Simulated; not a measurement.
# Σ11 (113) boundary in fcc Ni: structure and resistance, part 3 of 3

Wanted: what the Σ11 (113) boundary in fcc Ni costs an interconnect.

unnamed code; plane-wave DFT, LDA, PAW files, collinear spin; relaxation of a bicrystal slab with its lowest layers held; PAW set soft_1 (the session's first sound run).

So far. Step 2 (Relaxing the bicrystal): The largest force component on a free atom ends at 0.0076 eV/Å, under the tolerance of 0.03, after 8 steps.

**3. Transmission across the boundary (continued)**

Level of this step: plane-wave DFT, LDA, PAW files, collinear spin; ballistic transport by layer matching (Landauer), zero bias; boundary relaxed in a short slab, bulk layers laid on; PAW set soft_1.

Valence density in the cb plane at fractional x = 0.259, with atoms of Ni within 0.2 Å of it. It is the smooth field of the valence electrons, not physical close to the nuclei.

Ten steps, logarithmic in the rise over the least value, from '0' (0 e/Å³) to '9' (36 e/Å³), each cell a mean:
```
11111112111244311233211233111111110000000000
11111111101123211122112476311111100000000000
11245421011111111111112576311121100000000000
11379731111111122110011243211111000000000000
01379731111111366410001111111110000000000000
01134311111111599621111111122110000000000000
01111111111111588521111112465210000000000000
11111112111001244211111112798411111000000000
12111245311011111111111112576311121000000000
22211257521112111111111011232111221100000000
11111245311234211233211111111111111000000000
```
Columns run along c (16.0 Å, from fractional 0.67 to 1.00 of the cell), rows up along b (4.3 Å). Atoms in or near the plane, at fractional coordinates: Ni at (0.70, 0.63), Ni at (0.79, 0.45).

ELF of down spins in the cb plane at fractional x = 0.259, with atoms of Ni within 0.2 Å of it. It is the smooth field of the valence electrons, not physical close to the nuclei.

Values, 6 rows by 16 columns, each cell a mean:
```
0.25 0.23 0.21 0.23 0.21 0.22 0.20 0.21 0.25 0.25 0.22 0.23 0.22 0.10 0.02 0.00
0.23 0.41 0.23 0.24 0.25 0.23 0.23 0.23 0.29 0.29 0.23 0.20 0.22 0.07 0.01 0.00
0.22 0.57 0.25 0.26 0.27 0.37 0.27 0.25 0.24 0.23 0.27 0.26 0.20 0.08 0.01 0.00
0.24 0.22 0.25 0.27 0.23 0.52 0.34 0.26 0.28 0.27 0.29 0.26 0.25 0.16 0.03 0.00
0.19 0.25 0.24 0.21 0.23 0.22 0.24 0.25 0.23 0.34 0.39 0.22 0.21 0.19 0.05 0.00
0.18 0.22 0.31 0.22 0.20 0.22 0.20 0.22 0.24 0.22 0.22 0.23 0.18 0.14 0.04 0.00
```
Columns run along c (16.0 Å, from fractional 0.67 to 1.00 of the cell), rows up along b (4.3 Å). Atoms in or near the plane, at fractional coordinates: Ni at (0.70, 0.63), Ni at (0.79, 0.45).

The larger of the two leads' potential steps is 8.3 meV from period to period, small in itself. The program estimates the junction's conductance to 1.2 % from the k-mesh, 0.5 % from the leads' distance from neutral and 7.3 % from their steps.

By hand: 1/G − 1/G_lead = 1/1.389 − 1/1.890 = 0.191 fΩ m² with G in 10¹⁵ S/m²; the program, which takes the two spins apart, gives 0.108.

**4. Specific resistance**

This step: plane-wave DFT, LDA, PAW files, collinear spin; ballistic transport by layer matching (Landauer), zero bias; specific resistance of the boundary; PAW set soft_1.

Numbers from this step:

| Quantity | Value |
| --- | --- |
| area resistance | 0.1098 fΩ m² |
| T over the leads' mean channel count | 0.7305 |
| spin asymmetry γ | 0.4036 (R down - R up) / (R down + R up) |

Averaged over the energies near the Fermi level, 73.0 % of the channels pass, which makes 0.110 fΩ m².

By hand, with means over the energies near the Fermi level: RA per spin = A (h/e²)(1/T − ½[1/N₁ + 1/N₂]); spin up: 10.30×10⁻²⁰ m² × 25 813 Ω × (1/1.195 − ½[1/1.286 + 1/1.286]) = 0.156 fΩ m²; spin down: 10.30×10⁻²⁰ m² × 25 813 Ω × (1/2.446 − ½[1/3.698 + 1/3.700]) = 0.368 fΩ m². The spins conduct in parallel, so 1/RA = 1/0.156 + 1/0.368 and RA = 0.110 fΩ m²; γ = (0.368 − 0.156)/(0.368 + 0.156) = 0.40.

**5. Single-crystal slab for reference**

The free faces cost energy too. A single-crystal slab with the same faces and held layers is relaxed, so that they cancel.

This step: plane-wave DFT, LDA, PAW files, collinear spin; relaxation of a single-crystal slab with its lowest layers held; PAW set soft_1.

System of this step: Ni slab, plane (1, 1, 3). The cell holds 18 atoms: 18 Ni. Cell: a = 2.492 Å, b = 4.316 Å, c = 29.063 Å, α = 90.0°, β = 90.0°, γ = 73.2°. It derives from Ni. Vacuum lies along c.

input.yaml

```yaml
crystal:
  lattice:
    - [2.4918442969, 0.0, 0.0]
    - [1.2459221485, 4.1322562844, 0.0]
    - [0.0, 0.0, 29.0629416311]
  atoms:
    - { symbol: Ni, position: [0.6363636365, 0.7272727273, 0.1720403964], spin: 1.0 }
    - { symbol: Ni, position: [0.3636363638, 0.2727272728, 0.2085998745], spin: 1.0 }
    - { symbol: Ni, position: [0.0909090911, 0.8181818182, 0.2451593527], spin: 1.0 }
    - { symbol: Ni, position: [0.8181818183, 0.3636363637, 0.2817188308], spin: 1.0 }
    - { symbol: Ni, position: [0.5454545456, 0.9090909091, 0.3182783089], spin: 1.0 }
    - { symbol: Ni, position: [0.2727272728, 0.4545454546, 0.354837787], spin: 1.0 }
    - { symbol: Ni, position: [1.0e-10, 0.0, 0.3913972651], spin: 1.0 }
    - { symbol: Ni, position: [0.7272727274, 0.5454545455, 0.4279567432], spin: 1.0 }
    - { symbol: Ni, position: [0.4545454546, 0.0909090909, 0.4645162213], spin: 1.0 }
    - { symbol: Ni, position: [0.1818181819, 0.6363636364, 0.5010756994], spin: 1.0 }
    - { symbol: Ni, position: [0.9090909092, 0.1818181818, 0.5376351775], spin: 1.0 }
    - { symbol: Ni, position: [0.6363636364, 0.7272727273, 0.5741946556], spin: 1.0 }
    - { symbol: Ni, position: [0.3636363637, 0.2727272727, 0.6107541337], spin: 1.0 }
    - { symbol: Ni, position: [0.0909090909, 0.8181818182, 0.6473136118], spin: 1.0 }
    - { symbol: Ni, position: [0.8181818182, 0.3636363636, 0.6838730899], spin: 1.0 }
    - { symbol: Ni, position: [0.5454545455, 0.9090909091, 0.7204325681], spin: 1.0 }
    - { symbol: Ni, position: [0.2727272727, 0.4545454545, 0.7569920462], spin: 1.0 }
    - { symbol: Ni, position: [0.0, 0.0, 0.7935515243], spin: 1.0 }
magnetization:
  spin_polarized: true
kpoints:
  mp_grid: { grid: [10, 10, 1] }
hamiltonian:
  xc: lda
  pseudopotentials: { kind: paw, paw: { folder: soft_1 }, xc_functional: pbe }
scf:
  occupations: { method: fermi_dirac, width: 0.1 }
relax:
  f_tol: 0.03
  max_steps: 80
  constraints: [{ sites: [0, 1, 2] }]
```

Started as:

```sh
> dft run input.yaml --threads 4 --pin off --max-ram 15360MiB --backend cpu --events-out ev --progress --plain --runs-dir out
```

Numbers of over 12 decimals in the logs are rounded to 6 here.

Log:

```text
Warning: crystal.symmetry: narrowed to the stabiliser of the relax constraints — unitary ops 4 → 2; lowered at sites 0, 1, 2, 15, 16, 17 (the operations that carried what is held of a site onto what its image site leaves free; the constrained walk keeps no symmetry that its constraints do not admit)
Engine: dft, aarch64-unknown-linux-gnu
Pseudopotentials: kind: paw
Pseudopotential: Ni, paw, valence charge 18, recommended cutoff 420 eV (normal), soft_1/Ni.paw
Functional definition: SPW92
  exchange = slater_x
  correlation = pw_c
Crystal: 18 atoms, lattice volume = 299.259 Å³
Basis set: ecut = 420 eV, 5829 PW (Γ)
Bands: 206, of which v1, the nominal top of the filled ones, is band 162 counted from 1 (161 counted from 0)
Symmetry: 2 space group operations
k-points: 31 of 100 (time reversal used)
Non-local potential: Ni, projectors of the file, l = 0: 3, l = 1: 2, l = 2: 3, l = 3: 1
PAW form: soft (Blöchl's): semilocal exchange-correlation on the pseudo side does not see the compensation charge
PAW frozen core: Ni, regenerated for the run's functional, and the local potential with it (the file was generated under x = pbe(κ = 0.804, μ = 0.219515), c = pbe(β = 0.066725))
PAW one-centre angular grid: Ni, 590 points (default); XC on 64 Gauss nodes
Initial density: superposition of atomic densities (neutral atoms: chi_scale 0, normalization atom)
Starting moments: Σ|m| = 18 μB on 18 of 18 sites
Initial wavefunctions: pseudopotential atomic-orbital guess
Functional: x = slater, c = lda
SCF iter   1: F=—  HF=-103904.563786 eV  |F-HF|=—  |Δ(HF+E_count)|=         —  Δρ=4.59e-2 (↑3.36e-2 ↓4.59e-2)  dr2=2.54e1  dr2_m=2.89e-1  M=15.923 μB ∫|m|=16.804 μB  β_m=0.30  ethr=3.10e-3  ⟨swp⟩=6.9  Hψ=51829  notcnv=0  defer=494
Mixer restart at iter 1: flushing history
preconditioner: auto → LDOS  [metal: Δε(μ)=0.003 eV  Ē_g=8.364 eV  σ=0.100 eV  W_gap=0.01  n_scr=94 (ndim 8)  ℏωp=28.8 eV  f_vac=0.308  D(μ)=30.27/eV (n_scr^D=390)]
spin=Collinear: LDOS preconditioning applied to the charge; magnetization (m = ρ↑ − ρ↓) channel mixes plain (no charge-response kernel on spin).
SCF iter   2: F=—  HF=-103902.510334 eV  |F-HF|=—  |Δ(HF+E_count)|=    2.05e0  Δρ=1.70e-2 (↑1.45e-2 ↓1.70e-2)  dr2=2.33e0  dr2_m=1.01e-1  M=14.935 μB ∫|m|=16.035 μB  β_m=0.28  ethr=3.10e-3  ⟨swp⟩=2.2  Hψ=21196  notcnv=0  defer=1426
SCF iter   3: F=—  HF=-103907.416036 eV  |F-HF|=—  |Δ(HF+E_count)|=    4.91e0  Δρ=8.90e-3 (↑4.95e-3 ↓8.90e-3)  dr2=5.50e-1  dr2_m=8.35e-2  M=14.613 μB ∫|m|=15.768 μB  β_m=0.42  ethr=7.19e-4  ⟨swp⟩=2.8  Hψ=21464  notcnv=0  defer=1461
SCF iter   4: F=—  HF=-103913.678480 eV  |F-HF|=—  |Δ(HF+E_count)|=    6.26e0  Δρ=1.33e-2 (↑4.21e-3 ↓1.33e-2)  dr2=4.28e-1  dr2_m=1.49e-1  M=13.611 μB ∫|m|=14.945 μB  β_m=0.52  ethr=1.70e-4  ⟨swp⟩=3.0  Hψ=26828  notcnv=0  defer=1469
[...]
SCF iter  15: F=-103916.471073 eV  HF=-103916.471086 eV  |F-HF|=1.26e-5  |Δ(HF+E_count)|=   6.31e-7  Δρ=3.59e-5 (↑2.15e-5 ↓3.59e-5)  dr2=1.28e-5  dr2_m=2.10e-7  M=11.379 μB ∫|m|=12.515 μB  β_m=0.57  ethr=2.17e-9  ⟨swp⟩=2.9  Hψ=42947  notcnv=0
iter 16 did not close the SCF: its close was put off for an unfilled level that stood over its bar (scf_convergence_deferred on its scf_iter line)
SCF iter  16: F=-103916.471078 eV  HF=-103916.471086 eV  |F-HF|=7.74e-6  |Δ(HF+E_count)|=   3.36e-7  Δρ=2.58e-5 (↑9.36e-6 ↓2.58e-5)  dr2=7.94e-6  dr2_m=2.26e-7  M=11.379 μB ∫|m|=12.515 μB  β_m=0.51  ethr=2.17e-9  ⟨swp⟩=2.3  Hψ=38829  notcnv=0
iter 17 did not close the SCF: its close was put off for an unfilled level that stood over its bar (scf_convergence_deferred on its scf_iter line)
SCF iter  17: F=-103916.471084 eV  HF=-103916.471086 eV  |F-HF|=1.81e-6  |Δ(HF+E_count)|=   9.48e-8  Δρ=1.36e-5 (↑5.01e-6 ↓1.36e-5)  dr2=1.92e-6  dr2_m=6.36e-8  M=11.379 μB ∫|m|=12.515 μB  β_m=0.55  ethr=2.17e-9  ⟨swp⟩=1.4  Hψ=27236  notcnv=0
iter 18 did not close the SCF: its close was put off for an unfilled level that stood over its bar (scf_convergence_deferred on its scf_iter line)
SCF iter  18: F=-103916.471085 eV  HF=-103916.471085 eV  |F-HF|=8.44e-7  |Δ(HF+E_count)|=   4.53e-8  Δρ=8.57e-6 (↑2.80e-6 ↓8.57e-6)  dr2=8.82e-7  dr2_m=2.78e-8  M=11.379 μB ∫|m|=12.515 μB  β_m=0.48  ethr=5.94e-10  ⟨swp⟩=1.0  Hψ=25807  notcnv=0
iter 19 did not close the SCF: its close was put off for an unfilled level that stood over its bar (scf_convergence_deferred on its scf_iter line)
SCF iter  19: F=-103916.471085 eV  HF=-103916.471085 eV  |F-HF|=4.73e-7  |Δ(HF+E_count)|=   1.46e-8  Δρ=5.77e-6 (↑1.92e-6 ↓5.77e-6)  dr2=4.85e-7  dr2_m=1.21e-8  M=11.379 μB ∫|m|=12.515 μB  β_m=0.44  ethr=2.72e-10  ⟨swp⟩=1.1  Hψ=25857  notcnv=0
iter 20 did not close the SCF: its close was put off for an unfilled level that stood over its bar (scf_convergence_deferred on its scf_iter line)
SCF iter  20: F=-103916.471085 eV  HF=-103916.471085 eV  |F-HF|=7.81e-8  |Δ(HF+E_count)|=   3.39e-9  Δρ=2.27e-6 (↑8.48e-7 ↓2.27e-6)  dr2=8.20e-8  dr2_m=1.81e-9  M=11.379 μB ∫|m|=12.515 μB  β_m=0.54  ethr=1.50e-10  ⟨swp⟩=1.0  Hψ=25833  notcnv=0
SCF iter  21: F=-103916.471085 eV  HF=-103916.471085 eV  |F-HF|=4.19e-8  |Δ(HF+E_count)|=  3.35e-10  Δρ=1.28e-6 (↑4.38e-7 ↓1.28e-6)  dr2=4.31e-8  dr2_m=6.70e-10  M=11.379 μB ∫|m|=12.515 μB  ethr=2.53e-11  ⟨swp⟩=1.0  Hψ=26736  notcnv=0
SCF 1 converged in 21 iterations: F = -103916.471085 eV  dr2 = 4.31e-8
[...]
relax step   1: F+E_penalty+E_count = -103916.47108543 eV  Δ(F+E_penalty+E_count) = +0.000e0 eV  max|allowed force component| = 1.397e0 eV/Å  Δτ_max = 0.0000 Å  (21 SCF iters, dr2 threshold 2.25e-5 eV, accepted)
[...]
relax step   2: F+E_penalty+E_count = -103916.68766645 eV  Δ(F+E_penalty+E_count) = -2.166e-1 eV  max|allowed force component| = 9.745e-1 eV/Å  Δτ_max = 0.1944 Å  (10 SCF iters, dr2 threshold 1.00e-4 eV, accepted)
[...]
relax step   5: F+E_penalty+E_count = -103917.07351985 eV  Δ(F+E_penalty+E_count) = -9.959e-2 eV  max|allowed force component| = 9.346e-2 eV/Å  Δτ_max = 0.2000 Å  (11 SCF iters, dr2 threshold 2.40e-6 eV, accepted)
[...]
relax step   6: F+E_penalty+E_count = -103917.12752627 eV  Δ(F+E_penalty+E_count) = -5.401e-2 eV  max|allowed force component| = 3.060e-2 eV/Å  Δτ_max = 0.1946 Å  (11 SCF iters, dr2 threshold 2.51e-6 eV, accepted)
```

Wall time 26 min (4 threads of Arm Neoverse V1, shared host); peak memory 3.3 GiB.

The run was cut off at its time limit.

**6. What came out**

```json
{
  "specific resistance of the boundary": "0.110 fΩ m²",
  "share of channels that pass": "0.730"
}
```

The boundary has a specific resistance of 0.11 fΩ m². The boundary reflects 27 % of the channels; 0.11 fΩ m² is 1.1×10⁻¹² Ω·cm². That equals the resistance of 1.5 nm of bulk Ni at 300 K (measured 7.2 µΩ cm, CRC Handbook of Chemistry and Physics, 84th ed., 2003, Electrical Resistivity of Pure Metals). One starting structure was relaxed; another shift or atom count at the boundary may lie lower. One magnetic start was tried, and the two spins conduct in parallel without mixing.

[Logs are printed without paths, hosts, clocks, repeated set-up lines and the standing remarks that a program may print on its own settings, such as how far it seeks lower states.]

[Hosts, paths, dates, database ids (printed as entryN), source tags and the programs' standing remarks are cut or masked in the printed files.]
